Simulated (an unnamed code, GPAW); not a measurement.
## Optical response of Ca3GeS (model structure)

Aim: the dielectric function of Ca3GeS (model structure), and the optical constants that follow from it. The cell was made here by substitution or stacking, whether or not such a phase is known. It was built so: All O replaced by S and Sn replaced by Ge in the Pm-3m structure of Ca3SnO. The cell is first relaxed with the unnamed code.

Method: DFT, PBE, plane-wave PAW (GPAW data sets), scalar-relativistic, RPA, optical limit, in GPAW 26.7.0.

### Step 1. The structure

The structure is cubic, space group Pm-3m (No. 221). The conventional cell has a = 4.953 Å, b = 4.953 Å, c = 4.953 Å, α = 90.00°, β = 90.00°, γ = 90.00°. Ge has 12 Ca at 3.50 Å nearest. Ca has 2 S at 2.48 Å nearest. S has 6 Ca at 2.48 Å nearest. All O replaced by S and Sn replaced by Ge in the Pm-3m structure of Ca3SnO. Farther neighbours and most contacts between anions are not listed.

Coordinates:

```cif
data_structure
_symmetry_space_group_name_H-M 'Pm-3m'
_symmetry_Int_Tables_number 221
_cell_length_a 4.9527
_cell_length_b 4.9527
_cell_length_c 4.9527
_cell_angle_alpha 90.000
_cell_angle_beta 90.000
_cell_angle_gamma 90.000
_cell_volume 121.49
loop_
_atom_site_label
_atom_site_type_symbol
_atom_site_symmetry_multiplicity
_atom_site_Wyckoff_symbol
_atom_site_fract_x
_atom_site_fract_y
_atom_site_fract_z
_atom_site_occupancy
Ge1 Ge 1 a 0.00000 0.00000 0.00000 1
Ca1 Ca 3 c 0.50000 0.50000 0.00000 1
S1 S 1 b 0.50000 0.50000 0.50000 1
```

### Step 2. Relaxation

Spectra hang on bond lengths, so the cell is first brought to its minimum.

This step: DFT, PBE, plane-wave PAW, default files, scalar-relativistic, relaxation (unnamed code).

The input, input.yaml:

```yaml
crystal:
  lattice:
    - [4.95270668, 0.0, 0.0]
    - [0.0, 4.95270668, 0.0]
    - [0.0, 0.0, 4.95270668]
  atoms:
    - { symbol: Ge, position: [0.0, 0.0, 0.0] }
    - { symbol: Ca, position: [0.5, 0.5, 0.0] }
    - { symbol: Ca, position: [0.5, 0.0, 0.5] }
    - { symbol: Ca, position: [0.0, 0.5, 0.5] }
    - { symbol: S, position: [0.5, 0.5, 0.5] }
kpoints:
  mp_grid: { grid: [5, 5, 5] }
scf:
  occupations: { method: fermi_dirac, width: 0.05 }
hamiltonian:
  xc: pbe
output:
  forces: true
  stress: true
relax:
  f_tol: 0.02
  max_steps: 50
  cell: {}
```

Command:

```bash
> dft run input.yaml --threads 1 --pin off --max-ram 4096MiB --backend cpu --events-out ev --progress --plain --runs-dir out
```

Numbers of over 12 decimals in the logs are rounded to 6 here.

What it wrote:

```text
Engine: dft, aarch64-unknown-linux-gnu
Pseudopotentials: kind: paw
Pseudopotential: Ge, paw, valence charge 14, recommended cutoff 420 eV (normal), Ge.paw
Pseudopotential: Ca, paw, valence charge 10, recommended cutoff 420 eV (normal), Ca.paw
Pseudopotential: S, paw, valence charge 6, recommended cutoff 420 eV (normal), S.paw
Functional definition: PBE
  parameter kappa = 0.804
  parameter beta = 0.066725
  exchange = pbe_x(kappa = kappa, mu = beta*pi^2/3)
  correlation = pbe_c(beta = beta)
Crystal: 5 atoms, lattice volume = 121.486 Å³
Basis set: ecut = 420 eV, 2373 PW (Γ), exchange–correlation on 72×72×72 points (8 copies of the dense FFT grid, shifted against one another)
Bands: 30, of which v1, the nominal top of the filled ones, is band 25 counted from 1 (24 counted from 0)
Symmetry: 48 space group operations
Space group: Pm-3m (ITA 221), of the structure as read, at distance tolerance 5.0e-5 Å
k-points: 10 of 125
Non-local potential: Ge, projectors of the file, l = 0: 2, l = 1: 2, l = 2: 3, l = 3: 1
Non-local potential: Ca, projectors of the file, l = 0: 3, l = 1: 2, l = 2: 2
Non-local potential: S, projectors of the file, l = 0: 2, l = 1: 2, l = 2: 2
PAW form: soft (Blöchl's): semilocal exchange-correlation on the pseudo side does not see the compensation charge
PAW one-centre angular grid: Ge, 590 points (default); XC on 64 Gauss nodes
PAW one-centre angular grid: Ca, 110 points (default); XC on 64 Gauss nodes
PAW one-centre angular grid: S, 110 points (default); XC on 64 Gauss nodes
Initial density: superposition of atomic densities (neutral atoms: chi_scale 0, normalization atom), corrected by the library's trained network
Initial wavefunctions: pseudopotential atomic-orbital guess
Functional: x = pbe(κ = 0.804, μ = 0.219515), c = pbe(β = 0.066725)
SCF iter   1: F=—  HF=-10651.718656 eV  |F-HF|=—  |Δ(HF+E_count)|=         —  Δρ=1.89e-3  dr2=9.27e-3  ethr=1.77e-3  ⟨swp⟩=10.2  Hψ=3406  notcnv=0  defer=2
automatic band count: the SCF goes on with 35 bands, as 30 were too few: the levels above may hold too much charge
preconditioner: auto → Kerker (q_TF=auto, 2.353 Å⁻¹)  [metal: Δε(μ)=0.092 eV  Ē_g=6.296 eV  σ=0.050 eV  W_gap=0.40  n_scr=26 (ndim 8)  ℏωp=12.6 eV  f_vac=0.000  D(μ)=0.59/eV (n_scr^D=0)]
SCF iter   2: F=—  HF=-10651.716222 eV  |F-HF|=—  |Δ(HF+E_count)|=   2.43e-3  Δρ=1.24e-3  dr2=4.56e-3  ethr=1.85e-5  ⟨swp⟩=2.0  Hψ=503  notcnv=0  defer=4
SCF iter   3: F=—  HF=-10651.715167 eV  |F-HF|=—  |Δ(HF+E_count)|=   1.05e-3  Δρ=5.96e-4  dr2=4.57e-4  ethr=9.12e-6  ⟨swp⟩=2.0  Hψ=430  notcnv=0  defer=5
SCF iter   4: F=—  HF=-10651.715054 eV  |F-HF|=—  |Δ(HF+E_count)|=   1.13e-4  Δρ=2.14e-4  dr2=9.85e-5  ethr=9.14e-7  ⟨swp⟩=2.0  Hψ=532  notcnv=0  defer=5
SCF iter   5: F=—  HF=-10651.715027 eV  |F-HF|=—  |Δ(HF+E_count)|=   2.72e-5  Δρ=9.65e-5  dr2=2.83e-5  ethr=1.97e-7  ⟨swp⟩=2.0  Hψ=547  notcnv=0  defer=5
SCF iter   6: F=—  HF=-10651.715014 eV  |F-HF|=—  |Δ(HF+E_count)|=   1.26e-5  Δρ=2.52e-5  dr2=1.09e-6  ethr=5.65e-8  ⟨swp⟩=2.0  Hψ=549  notcnv=0  defer=5
SCF iter   7: F=-10651.715015 eV  HF=-10651.715015 eV  |F-HF|=1.46e-8  |Δ(HF+E_count)|=   3.80e-7  Δρ=6.49e-6  dr2=7.63e-8  ethr=2.00e-10  ⟨swp⟩=3.0  Hψ=1178  notcnv=0
SCF 1 converged in 7 iterations: F = -10651.715015 eV  dr2 = 7.63e-8
  greatest PAW one-centre occupation: 0.998 electrons in one spin orbital (limit 2), on the Ge atom at site 0 (counted from 0), in its partial waves of l = 2
relax step   1: F+E_penalty+E_count = -10651.71501453 eV  Δ(F+E_penalty+E_count) = +0.000e0 eV  max|allowed force component| = 1.329e-28 eV/Å  Δτ_max = 0.0000 Å  P = +10.018 GPa  Ω = 121.486 Å³  (7 SCF iters, dr2 threshold 1.00e-7 eV, accepted)
Crystal: 5 atoms, lattice volume = 140.098 Å³
Basis set: ecut = 420 eV, 2777 PW (Γ), exchange–correlation on 72×72×72 points (8 copies of the dense FFT grid, shifted against one another)
Bands: 35, of which v1, the nominal top of the filled ones, is band 25 counted from 1 (24 counted from 0)
Initial density: handed on by an earlier stage of this run
Initial wavefunctions: those handed on with the density
iter 1 solved again at ethr=6.11e-4 eV; its pass at ethr=3.10e-3 eV (dr2=3.06e-1 eV) is discarded
SCF iter   1: F=—  HF=-10652.400420 eV  |F-HF|=—  |Δ(HF+E_count)|=         —  Δρ=7.28e-3  dr2=3.05e-1  ethr=6.11e-4  ⟨swp⟩=1.3  Hψ=1946  notcnv=0
preconditioner: auto → Resta (q_TF=auto, 2.298 Å⁻¹)  ε∞=4.8  [insulator: Δε(μ)=0.332 eV  Ē_g=6.004 eV  σ=0.050 eV  W_gap=0.93  n_scr=26 (ndim 8)  ℏωp=11.7 eV  f_vac=0.000  D(μ)=0.08/eV (n_scr^D=0)  ε∞_Penn≈4.8]
SCF iter   2: F=—  HF=-10652.328546 eV  |F-HF|=—  |Δ(HF+E_count)|=   7.19e-2  Δρ=2.70e-3  dr2=2.89e-2  ethr=6.10e-4  ⟨swp⟩=2.5  Hψ=488  notcnv=0
SCF iter   3: F=—  HF=-10652.323489 eV  |F-HF|=—  |Δ(HF+E_count)|=   5.06e-3  Δρ=1.38e-3  dr2=3.46e-3  ethr=5.78e-5  ⟨swp⟩=2.2  Hψ=723  notcnv=0  defer=10
SCF iter   4: F=—  HF=-10652.323549 eV  |F-HF|=—  |Δ(HF+E_count)|=   5.98e-5  Δρ=7.41e-4  dr2=1.27e-3  ethr=6.93e-6  ⟨swp⟩=2.0  Hψ=504  notcnv=0  defer=10
SCF iter   5: F=—  HF=-10652.323673 eV  |F-HF|=—  |Δ(HF+E_count)|=   1.24e-4  Δρ=1.75e-4  dr2=6.86e-5  ethr=2.54e-6  ⟨swp⟩=2.0  Hψ=398  notcnv=0  defer=10
SCF iter   6: F=—  HF=-10652.323499 eV  |F-HF|=—  |Δ(HF+E_count)|=   1.74e-4  Δρ=3.63e-5  dr2=1.63e-6  ethr=1.37e-7  ⟨swp⟩=2.9  Hψ=546  notcnv=0  defer=10
SCF iter   7: F=-10652.323499 eV  HF=-10652.323499 eV  |F-HF|=4.67e-8  |Δ(HF+E_count)|=   1.23e-7  Δρ=8.06e-6  dr2=9.36e-8  ethr=1.00e-9  ⟨swp⟩=4.0  Hψ=1122  notcnv=0
SCF 2 converged in 7 iterations: F = -10652.323499 eV  dr2 = 9.36e-8
relax step   2: F+E_penalty+E_count = -10652.32349888 eV  Δ(F+E_penalty+E_count) = -6.085e-1 eV  max|allowed force component| = 6.193e-30 eV/Å  Δτ_max = 0.0000 Å  P = +1.446 GPa  Ω = 140.098 Å³  energy of the carried Pulay correction = -1.100e-3 eV  (7 SCF iters, dr2 threshold 5.00e-7 eV, accepted)
Crystal: 5 atoms, lattice volume = 143.809 Å³
Basis set: ecut = 420 eV, 2801 PW (Γ), exchange–correlation on 72×72×72 points (8 copies of the dense FFT grid, shifted against one another)
iter 1 solved again at ethr=1.75e-5 eV; its pass at ethr=3.10e-3 eV (dr2=8.74e-3 eV) is discarded
SCF iter   1: F=—  HF=-10652.345855 eV  |F-HF|=—  |Δ(HF+E_count)|=         —  Δρ=1.23e-3  dr2=8.68e-3  ethr=1.75e-5  ⟨swp⟩=2.1  Hψ=1820  notcnv=0
preconditioner: auto → Kerker (q_TF=auto, 2.288 Å⁻¹)  [metal: Δε(μ)=0.087 eV  Ē_g=5.867 eV  σ=0.050 eV  W_gap=0.41  n_scr=26 (ndim 8)  ℏωp=11.6 eV  f_vac=0.000  D(μ)=0.47/eV (n_scr^D=0)]
SCF iter   2: F=—  HF=-10652.344324 eV  |F-HF|=—  |Δ(HF+E_count)|=   1.53e-3  Δρ=6.44e-4  dr2=2.30e-3  ethr=1.74e-5  ⟨swp⟩=2.0  Hψ=376  notcnv=0
SCF iter   3: F=—  HF=-10652.343891 eV  |F-HF|=—  |Δ(HF+E_count)|=   4.32e-4  Δρ=2.60e-4  dr2=1.74e-4  ethr=4.60e-6  ⟨swp⟩=2.4  Hψ=465  notcnv=0
SCF iter   4: F=—  HF=-10652.343641 eV  |F-HF|=—  |Δ(HF+E_count)|=   2.50e-4  Δρ=1.45e-4  dr2=6.66e-5  ethr=3.48e-7  ⟨swp⟩=2.0  Hψ=571  notcnv=0
SCF iter   5: F=—  HF=-10652.343629 eV  |F-HF|=—  |Δ(HF+E_count)|=   1.24e-5  Δρ=5.10e-5  dr2=9.34e-6  ethr=1.33e-7  ⟨swp⟩=2.0  Hψ=570  notcnv=0
SCF iter   6: F=-10652.343627 eV  HF=-10652.343627 eV  |F-HF|=3.62e-8  |Δ(HF+E_count)|=   1.41e-6  Δρ=1.17e-5  dr2=4.01e-7  ethr=1.00e-9  ⟨swp⟩=3.0  Hψ=1315  notcnv=0
SCF 3 converged in 6 iterations: F = -10652.343627 eV  dr2 = 4.01e-7
relax step   3: F+E_penalty+E_count = -10652.34362745 eV  Δ(F+E_penalty+E_count) = -2.013e-2 eV  max|allowed force component| = 5.673e-30 eV/Å  Δτ_max = 0.0000 Å  P = +0.339 GPa  Ω = 143.809 Å³  energy of the carried Pulay correction = -1.301e-3 eV  (6 SCF iters, dr2 threshold 5.00e-7 eV, accepted)
[...]
relax step   4: F+E_penalty+E_count = -10652.34487774 eV  Δ(F+E_penalty+E_count) = -1.250e-3 eV  max|allowed force component| = 6.311e-30 eV/Å  Δτ_max = 0.0000 Å  P = +0.022 GPa  Ω = 144.985 Å³  energy of the carried Pulay correction = -1.364e-3 eV  (6 SCF iters, dr2 threshold 2.87e-7 eV, accepted)
[...]
relax step   5: F+E_penalty+E_count = -10652.34773561 eV  Δ(F+E_penalty+E_count) = -2.858e-3 eV  max|allowed force component| = 6.870e-30 eV/Å  Δτ_max = 0.0000 Å  P = +0.058 GPa  Ω = 144.985 Å³  stress off target by 5.81e-2 GPa  SCF on the basis re-selected at this cell (its energy is not comparable with the rows above)  (9 SCF iters)
[...]
relax step   6: F+E_penalty+E_count = -10652.34776394 eV  Δ(F+E_penalty+E_count) = -2.832e-5 eV  max|allowed force component| = 7.008e-30 eV/Å  Δτ_max = 0.0000 Å  P = +0.002 GPa  Ω = 145.202 Å³  energy of the carried Pulay correction = -1.249e-5 eV  (6 SCF iters, dr2 threshold 8.45e-9 eV, accepted)
iter 1 solved again at ethr=1.66e-6 eV; its pass at ethr=3.10e-3 eV (dr2=8.28e-4 eV) is discarded
SCF iter   1: F=—  HF=-10652.348007 eV  |F-HF|=—  |Δ(HF+E_count)|=         —  Δρ=5.30e-6  dr2=1.21e-8  ethr=1.66e-6  ⟨swp⟩=2.6  Hψ=2696  notcnv=0
eigensolver tolerance schedule: the retry pair's looser diagonalisation over-reported the residual by 68423.34 of it (diagonalisation noise at an unbounded share of the residual, at the tolerance the schedule requests for it); recorded, not acted on — ethr = c·dr2/N_el stays at c = 1.0e-1
preconditioner: auto → Kerker (q_TF=auto, 2.284 Å⁻¹)  [metal: Δε(μ)=0.021 eV  Ē_g=5.823 eV  σ=0.050 eV  W_gap=0.10  n_scr=26 (ndim 8)  ℏωp=11.5 eV  f_vac=0.000  D(μ)=0.57/eV (n_scr^D=0)]
SCF iter   2: F=—  HF=-10652.347770 eV  |F-HF|=—  |Δ(HF+E_count)|=   2.38e-4  Δρ=2.93e-6  dr2=4.74e-9  ethr=2.42e-11  ⟨swp⟩=4.1  Hψ=899  notcnv=0
SCF iter   3: F=—  HF=-10652.347770 eV  |F-HF|=—  |Δ(HF+E_count)|=  2.82e-10  Δρ=1.89e-6  dr2=1.96e-9  ethr=9.48e-12  ⟨swp⟩=2.0  Hψ=510  notcnv=0
SCF iter   4: F=—  HF=-10652.347770 eV  |F-HF|=—  |Δ(HF+E_count)|=   2.11e-9  Δρ=1.06e-6  dr2=7.52e-10  ethr=3.92e-12  ⟨swp⟩=2.0  Hψ=464  notcnv=0
SCF iter   5: F=-10652.347770 eV  HF=-10652.347770 eV  |F-HF|=1.27e-11  |Δ(HF+E_count)|=   1.09e-9  Δρ=1.58e-7  dr2=2.12e-11  ethr=1.00e-12  ⟨swp⟩=3.6  Hψ=1472  notcnv=0
SCF 7 converged in 5 iterations: F = -10652.347770 eV  dr2 = 2.12e-11
relax step   7: F+E_penalty+E_count = -10652.34776962 eV  Δ(F+E_penalty+E_count) = -5.687e-6 eV  max|allowed force component| = 7.918e-30 eV/Å  Δτ_max = 0.0000 Å  P = +0.002 GPa  Ω = 145.202 Å³  stress off target by 2.02e-3 GPa  SCF on the basis re-selected at this cell (its energy is not comparable with the rows above)  (5 SCF iters)
basis re-selected at this cell: Δ(F+E_penalty+E_count) = -5.687e-6 eV, ΔP = -0.000 GPa vs the last step (what re-selecting the basis moved, of the pressure what is left beyond the Pulay correction that the steps carried, after the strain that the cell walked since its last selection, with what the two solves' SCF thresholds leave and, on support functions, any second-order correction that the steps lacked; it is no m [...]
SCF converged after 5 iterations
Free energy (F): -10652.347770 eV
Harris-Foulkes:  -10652.347770 eV  (|F-HF|=1.27e-11)
Internal energy: -10652.343113 eV  (E = F + TS)
E sigma→0 (E₀):  -10652.345442 eV
Entropy (-TS):   -0.004656 eV (-0.931 meV/atom)
Fermi energy:    7.045303 eV
--- Per-component energies (eV) ---
  E_band       = -635.167378
  E_kinetic    = 1052.903508
  E_local      = -5078.668495  (includes V_loc(G=0)·N_el)
  E_nonlocal   = 635.682643
  E_hartree    = 1965.030425
  E_xc         = -584.587260
  E_vxc        = -665.815494  (∫ρ·V_xc dr)
  E_paw        = -5194.130356  (= ΣΔE_a)
  E_vpaw       = -509.330767  (= ΣTr[D̂ρ^β])
  E_aug_tail   = 0.000269  (compensation charges beyond the density's cutoff)
  E_ewald      = -3448.573847
  E_smearing   = -0.004656  (= −TS)
  E_closure    = -0.000000  (closes the sum)
  Σ components = -10652.347770   (vs F -10652.347770, Δ=0.00e0)
--- Forces (eV/Å), atoms counted from 1 ---
  atom   1  Ge    -0.00000000    -0.00000000     0.00000000
  atom   2  Ca     0.00000000     0.00000000    -0.00000000
  atom   3  Ca    -0.00000000    -0.00000000     0.00000000
  atom   4  Ca    -0.00000000     0.00000000    -0.00000000
  atom   5  S      0.00000000    -0.00000000    -0.00000000
  max |Σ_I F_I| component: 1.83e-29 eV/Å
--- Stress (GPa, compression-positive) ---
        0.002018       0.000000       0.000000
        0.000000       0.002018       0.000000
        0.000000       0.000000       0.002018
  P = ⅓ Tr σ = 0.0020 GPa (0.020 kbar)
--- Relaxed structure (5 steps of the walk, 5 accepted, 2 SCFs on fresh bases) ---
  F+E_penalty+E_count = -10652.34776962 eV   max|allowed force component| = 7.918e-30 eV/Å   (the final SCF, on the basis selected at the relaxed cell)
  cell:  # Å, volume = 145.2021 Å³
    - [5.256028, 0, 0]
    - [0, 5.256028, 0.0]
    - [0, 0.0, 5.256028]
  atoms:
    - { symbol: Ge, position: [0, 0, 0] }
    - { symbol: Ca, position: [0.5, 0.5, 0] }
    - { symbol: Ca, position: [0.5, 0, 0.5] }
    - { symbol: Ca, position: [0, 0.5, 0.5] }
    - { symbol: S, position: [0.5, 0.5, 0.5] }
```

It took 16 s on 1 thread of Arm Neoverse V2, shared host; peak memory 0.39 GiB.

The steps of the relaxation:

| step | energy less that of the first step (eV) | largest force component (eV/Å) | pressure (GPa) | volume (Å³) |
| --- | --- | --- | --- | --- |
| 1 | 0.0000 | 0.0000 | 10.02 | 121.49 |
| 2 | -0.6085 | 0.0000 | 1.45 | 140.10 |
| 3 | -0.6286 | 0.0000 | 0.34 | 143.81 |
| 4 | -0.6299 | 0.0000 | 0.02 | 144.98 |
| 5* | -0.6327 | 0.0000 | 0.06 | 144.98 |
| 6 | -0.6327 | 0.0000 | 0.00 | 145.20 |
| 7* | -0.6328 | 0.0000 | 0.00 | 145.20 |

Relaxation steps marked * repeat the geometry before them on a plane-wave basis chosen anew for their cell, so energy and pressure can jump there.

The run keeps the 48 symmetry operations that it works with, so distortions that break them were not tested.

| conventional cell, symmetrised | before | after | change |
| --- | --- | --- | --- |
| a (Å) | 4.953 | 5.256 | +6.1 % |
| b (Å) | 4.953 | 5.256 | +6.1 % |
| c (Å) | 4.953 | 5.256 | +6.1 % |
| volume (Å³/atom) | 24.30 | 29.04 | +19.5 % |

Final coordinates:

```xyz
5
Lattice="5.2560 0.0000 0.0000 0.0000 5.2560 0.0000 0.0000 0.0000 5.2560" Properties=species:S:1:pos:R:3 pbc="T T T"
Ge    0.0000    0.0000    0.0000
Ca    2.6280    2.6280    0.0000
Ca    2.6280    0.0000    2.6280
Ca    0.0000    2.6280    2.6280
S     2.6280    2.6280    2.6280
```

The relaxation ends with a pressure of 0.00 GPa.

(Part 1 of 3 ends here.)

[Machine, clock and banner lines and Python warnings are left out of the logs.]

[Logs are printed without paths, hosts, clocks, repeated set-up lines and the standing remarks that a program may print on its own settings, such as how far it seeks lower states.]

[Hosts, paths, dates, database ids (printed as entryN), source tags and the programs' standing remarks are cut or masked in the printed files.]
